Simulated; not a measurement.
# H on Al(111): change of the work function, part 4 of 4

Wanted: Δφ(θ) for H/Al(111), starting from the fcc site.

Plane-wave DFT, PBE, built-in PAW (set soft_1); PAW set soft_1.

So far, work function, upper face (eV): step 2 (the clean slab) 4.02; step 3 (37 atoms, coverage 0.111 ML, cell 3x3) 4.00; step 4 (17 atoms, coverage 0.25 ML, cell 2x2) 3.94.

## Step 5: The covered slab, k-mesh 6×6×1, coverage 0.5 ML

System of this step: Al8H (H/Al(111)). The cell holds 18 atoms: 16 Al and 2 H. Cell: a = 5.728 Å, b = 5.728 Å, c = 25.557 Å, α = 90.0°, β = 90.0°, γ = 60.0°. Vacuum lies along c.

Another coverage, to see how the dipoles act on each other as their distance changes.

The input, input.yaml:

```yaml
crystal:
  lattice:
    - [5.7275649276, 0.0, 0.0]
    - [2.8637824638, 4.9602167292, 0.0]
    - [0.0, 0.0, 25.5565748902]
  atoms:
    - { symbol: Al, position: [0.0, 0.0, 0.3521598664] }
    - { symbol: Al, position: [0.1666666667, 0.1666666667, 0.4436536836] }
    - { symbol: Al, position: [0.3333333333, 0.3333333333, 0.5330712161] }
    - { symbol: Al, position: [0.0, 0.0, 0.6243628091] }
    - { symbol: Al, position: [0.0, 0.5, 0.3521598664] }
    - { symbol: Al, position: [0.1666666667, 0.6666666667, 0.4436536836] }
    - { symbol: Al, position: [0.3333333333, 0.8333333333, 0.5330712161] }
    - { symbol: Al, position: [0.0, 0.5, 0.6243628091] }
    - { symbol: Al, position: [0.5, 0.0, 0.3521598664] }
    - { symbol: Al, position: [0.6666666667, 0.1666666667, 0.4436536836] }
    - { symbol: Al, position: [0.8333333333, 0.3333333333, 0.5330712161] }
    - { symbol: Al, position: [0.5, 0.0, 0.6243628091] }
    - { symbol: Al, position: [0.5, 0.5, 0.3521598664] }
    - { symbol: Al, position: [0.6666666667, 0.6666666667, 0.4436536836] }
    - { symbol: Al, position: [0.8333333333, 0.8333333333, 0.5330712161] }
    - { symbol: Al, position: [0.5, 0.5, 0.6243628091] }
    - { symbol: H, position: [0.1666666667, 0.1666666667, 0.6478401336] }
    - { symbol: H, position: [0.6666666667, 0.1666666667, 0.6478401336] }
kpoints:
  mp_grid: { grid: [6, 6, 1] }
hamiltonian:
  xc: pbe
  pseudopotentials: { kind: paw, paw: { folder: soft_1 } }
scf:
  occupations: { method: fermi_dirac, width: 0.1 }
  convergence: { dr2_threshold: 1.0e-08 }
efield:
  axis: 3
  dipole_correction: true
  ramp_position: 0.97
  ramp_width: 0.06
relax:
  f_tol: 0.02
  max_steps: 60
  constraints: [{ sites: [0, 1, 4, 5, 8, 9, 12, 13] }]
output:
  dos: { projected: true, e_range: [-8, 4] }
  write_potential: true
  write_density: true
  volumetric_format: npy
  elf: true
```

The run is started by

```console
dft run input.yaml --threads 2 --pin off --max-ram 4096MiB --backend cpu --events-out ev --progress --plain --runs-dir out
```

Numbers of over 12 decimals in the logs are rounded to 6 here.

What it wrote:

```text
[...]
Crystal: 18 atoms, lattice volume = 726.061 Å³
Basis set: ecut = 420 eV, 14305 PW (Γ), exchange–correlation on 80×80×360 points (8 copies of the dense FFT grid, shifted against one another)
Bands: 43, of which v1, the nominal top of the filled ones, is band 25 counted from 1 (24 counted from 0)
Symmetry: 4 space group operations
[...]
- { symbol: Al, position: [-0.00254241, 0.505085, 0.623568] }
[...]
- { symbol: Al, position: [0.5, 0.500000, 0.352160] }
    - { symbol: Al, position: [0.666667, 0.666667, 0.443654] }
    - { symbol: Al, position: [0.832909, 0.834182, 0.532285] }
    - { symbol: Al, position: [0.497458, 0.505085, 0.623568] }
    - { symbol: H, position: [0.167145, 0.165711, 0.660423] }
    - { symbol: H, position: [0.667145, 0.165711, 0.660423] }
[key lines of the parts left out:]
SCF converged after 7 iterations
Free energy (F): -8628.343834 eV
Fermi energy:    0.475336 eV
Dipole field:    D = 0.008290 V/Å  (p = 0.033262 e·Å, saw-weighted, corrected)
Work function:   Φ+ = 3.8692 eV   Φ− = 4.0810 eV
```

Run time: 1.8 min. Hardware: 2 threads of Arm Neoverse V1, shared host; peak memory 0.95 GiB; 3.5 min of CPU time.

Relaxation path:

```
step  energy less that of the first step (eV)  largest force component (eV/Å)
   1                                   0.0000                          0.9496
   2                                  -0.3701                          0.4131
   3                                  -0.4371                          0.0873
   4                                  -0.4333                          0.1097
   5                                  -0.4411                          0.0112
```

Relaxation step 4 was tried and not accepted.

The run keeps the 4 symmetry operations that it works with, so distortions that break them were not tested.

The atoms that moved most (Å):

```
atom     dx      dy      dz  length
 H18  0.000  -0.005   0.322   0.322
 H17  0.000  -0.005   0.322   0.322
 Al4  0.000  -0.075  -0.019   0.077
Al12  0.000  -0.075  -0.019   0.077
Al11  0.000  -0.008   0.058   0.058
 Al3  0.000  -0.008   0.058   0.058
 Al8  0.000   0.025  -0.020   0.032
Al16  0.000   0.025  -0.020   0.032
```

The relaxed structure:

```xyz
18
Lattice="5.7276 0.0000 0.0000 2.8638 4.9602 0.0000 0.0000 0.0000 25.5566" Properties=species:S:1:pos:R:3
Al    0.0000    0.0000    9.0000
Al    1.4319    0.8267   11.3383
Al    2.8638    1.6450   13.6811
Al    0.0000   -0.0750   15.9375
Al    1.4319    2.4801    9.0000
Al    2.8638    3.3068   11.3383
Al    4.2957    4.1377   13.6034
Al    1.4319    2.5053   15.9363
Al    2.8638    0.0000    9.0000
Al    4.2957    0.8267   11.3383
Al    5.7276    1.6450   13.6811
Al    2.8638   -0.0750   15.9375
Al    4.2957    2.4801    9.0000
Al    5.7276    3.3068   11.3383
Al    7.1595    4.1377   13.6034
Al    4.2957    2.5053   15.9363
H     1.4319    0.8220   16.8782
H     4.2957    0.8220   16.8782
```

The density of states has structure finer than the step of the table below, so its rows give means over 0.5 eV, whole bins alone (the curve runs from -8 to 1.98 eV). Peaks (eV: height): -4.03: 17.9, -2.77: 9.88, -0.93: 12.1, -0.33: 10.3, 0.42: 10.2, 0.66: 14.5, 1.14: 11.2.

The density of states by energy, zero at the Fermi level; means over each step:

```
energy (eV)  density of states (states/eV a cell)
       -7.5                                  3.99
       -7.0                                  3.99
       -6.5                                  5.24
       -6.0                                  4.32
       -5.5                                  4.03
       -5.0                                  5.94
       -4.5                                  4.53
       -4.0                                  5.34
       -3.5                                  5.88
       -3.0                                  6.64
       -2.5                                  6.17
       -2.0                                  5.68
       -1.5                                  5.58
       -1.0                                  7.23
       -0.5                                  6.43
        0.0                                  7.30
        0.5                                  8.50
        1.0                                  7.09
        1.5                                  6.28
```

The relaxation took 5 steps and lowered the energy by 0.44 eV; the largest force on the free atoms ends at 0.011 eV/Å.

The covered face has 3.87 eV, -0.15 eV against the clean one; the bare back face has moved by +0.06 eV, a measure of how thin the slab is.

## Step 6: Adsorbate added, k-mesh 12×12×1, coverage 1 ML

System of this step: Al4H (H/Al(111)). The cell holds 5 atoms: 4 Al and 1 H. Cell: a = 2.864 Å, b = 2.864 Å, c = 25.557 Å, α = 90.0°, β = 90.0°, γ = 60.0°. Vacuum lies along c.

Another coverage, to see how the dipoles act on each other as their distance changes.

input.yaml, the sections that differ from step 5:

```yaml
crystal:
  lattice:
    - [2.8637824638, 0.0, 0.0]
    - [1.4318912319, 2.4801083646, 0.0]
    - [0.0, 0.0, 25.5565748902]
  atoms:
    - { symbol: Al, position: [0.0, 0.0, 0.3521598664] }
    - { symbol: Al, position: [0.3333333333, 0.3333333333, 0.4436536836] }
    - { symbol: Al, position: [0.6666666667, 0.6666666667, 0.5330712161] }
    - { symbol: Al, position: [0.0, 0.0, 0.6243628091] }
    - { symbol: H, position: [0.3333333333, 0.3333333333, 0.6478401336] }
kpoints:
  mp_grid: { grid: [12, 12, 1] }
relax:
  f_tol: 0.02
  max_steps: 60
  constraints: [{ sites: [0, 1] }]
output:
  write_potential: true
  write_density: true
  volumetric_format: npy
# hamiltonian, scf, efield: as in step 5
```

What it wrote:

```text
[...]
Crystal: 5 atoms, lattice volume = 181.515 Å³
Basis set: ecut = 420 eV, 3565 PW (Γ), exchange–correlation on 40×40×360 points (8 copies of the dense FFT grid, shifted against one another)
Bands: 12, of which v1, the nominal top of the filled ones, is band 7 counted from 1 (6 counted from 0)
Symmetry: 6 space group operations
[...]
F+E_penalty+E_count = -2164.83410442 eV   max|allowed force component| = 1.305e-2 eV/Å
  atoms:
[...]
- { symbol: Al, position: [0.333333, 0.333333, 0.443654] }
    - { symbol: Al, position: [0.666667, 0.666667, 0.535441] }
    - { symbol: Al, position: [-1.48566743495027e-17, -1.480297366145334e-17, 0.624309] }
    - { symbol: H, position: [0.333333, 0.333333, 0.663912] }
[key lines of the parts left out:]
SCF converged after 7 iterations
Free energy (F): -2164.834104 eV
Fermi energy:    0.501614 eV
Dipole field:    D = 0.012631 V/Å  (p = 0.012670 e·Å, saw-weighted, corrected)
Work function:   Φ+ = 3.8715 eV   Φ− = 4.1943 eV
```

Wall time 12 s (2 threads); peak memory 0.36 GiB.

Step by step:

| step | energy less that of the first step (eV) | largest force component (eV/Å) |
| --- | --- | --- |
| 1 | 0.0000 | 1.2125 |
| 2 | -0.2102 | 0.4943 |
| 3 | -0.2487 | 0.1639 |
| 4 | -0.2508 | 0.0475 |
| 5 | -0.2525 | 0.0131 |

The run keeps the 6 symmetry operations that it works with, so distortions that break them were not tested.

The atoms that moved most (Å):

| atom | dx | dy | dz | length |
| --- | --- | --- | --- | --- |
| H5 | 0.000 | 0.000 | 0.411 | 0.411 |
| Al3 | 0.000 | 0.000 | 0.061 | 0.061 |

Final coordinates:

```
Al H
1.0
     2.86378    0.00000    0.00000
     1.43189    2.48011    0.00000
     0.00000    0.00000   25.55657
Al H
4 1
Direct
  0.00000 0.00000 0.35216
  0.33333 0.33333 0.44365
  0.66667 0.66667 0.53544
  0.00000 0.00000 0.62431
  0.33333 0.33333 0.66391
```

Running mean over 2.338 Å of the planar mean; the ramp of the sawtooth is left out. The electron's electrostatic potential energy less the Fermi level by z:

```
z (Å)  electron's electrostatic potential energy less the Fermi level (eV)
  3.0                                                                 4.19
  3.5                                                                 4.19
  4.0                                                                 4.19
  4.5                                                                 4.19
  5.0                                                                 4.19
  5.5                                                                 4.17
  6.0                                                                 4.09
  6.5                                                                 3.85
  7.0                                                                 3.05
  7.5                                                                 1.16
  8.0                                                               -0.913
  8.5                                                                -2.91
  9.0                                                                -3.86
  9.5                                                                -4.02
 10.0                                                                -4.04
 10.5                                                                -4.06
 11.0                                                                -4.06
 11.5                                                                -4.05
 12.0                                                                -4.02
 12.5                                                                -4.01
 13.0                                                                -4.02
 13.5                                                                -4.07
 14.0                                                                -4.21
 14.5                                                                -4.37
 15.0                                                                -4.49
 15.5                                                                -4.68
 16.0                                                                -5.04
 16.5                                                                -4.28
 17.0                                                                -2.28
 17.5                                                               -0.123
 18.0                                                                 2.04
 18.5                                                                 3.37
 19.0                                                                 3.74
 19.5                                                                 3.84
 20.0                                                                 3.86
 20.5                                                                 3.87
 21.0                                                                 3.87
 21.5                                                                 3.87
 22.0                                                                 3.87
 22.5                                                                 3.87
```

The relaxation took 5 steps and lowered the energy by 0.25 eV; the largest force on the free atoms ends at 0.013 eV/Å.

The covered face has 3.87 eV, -0.15 eV against the clean one; the bare back face has moved by +0.18 eV, a measure of how thin the slab is.

## Step 7: Work function against coverage

This step: plane-wave DFT, PBE, built-in PAW (set soft_1); work function against coverage; PAW set soft_1.

The runs are now put side by side.

This step gave:

* work function of the clean face: 4.020 eV
* largest change of the work function: -0.1508 eV

Work function of the covered face against coverage:

```
coverage (adsorbates/nm²)  work function of the covered face (eV)
                     0.00                                    4.02
                     1.56                                    4.00
                     3.52                                    3.94
                     7.04                                    3.87
                    14.08                                    3.87
```

The dipole per adsorbate comes from the change of the cell's dipole. Coverage, by row:

```csv
coverage (1/nm²),coverage (ML),work function (eV),change (eV),"dipole per adsorbate, positive end outwards (debye)",mean height of the added atoms over the highest substrate atom (Å)
1.564,0.1111,3.997,-0.02293,0.091,0.9031
3.52,0.25,3.943,-0.07715,0.089,0.9087
7.04,0.5,3.869,-0.1508,0.08,0.9407
14.08,1,3.871,-0.1485,0.061,1.012
```

## Step 8: Outcome

```json
{"work function of the clean face": "4.02 eV", "work function at 0.11 ML": "4.00 eV", "work function at 0.25 ML": "3.94 eV", "work function at 0.5 ML": "3.87 eV", "work function at 1 ML": "3.87 eV", "dipole per adsorbate at 0.11 ML, positive end outwards": "0.09 D"}
```

What this shows: At the lowest coverage H changes the work function of Al(111) by under 0.15 eV, within the error of so thin a slab; the largest change, -0.15 eV, comes at higher coverage. The slab has 4 layers, at the tabulated experimental lattice constant, one starting site was run, and quantum-size effects of a slab this thin can reach one or two tenths of an eV.

[Logs are printed without paths, hosts, clocks, repeated set-up lines and the standing remarks that a program may print on its own settings, such as how far it seeks lower states.]

[Hosts, paths, dates, database ids (printed as entryN), source tags and the programs' standing remarks are cut or masked in the printed files.]

[Maps of the electrostatic potential energy from the program leave out the sawtooth potential of an applied field or a dipole correction, so their vacuum need not be flat; planar profiles and work functions include it.]

[The density of states shown here was stored with 400 of the rows of the run's finer table, so its peaks can read low, often by over a quarter, or be missed, and its means over a window can be off by a tenth or more.]
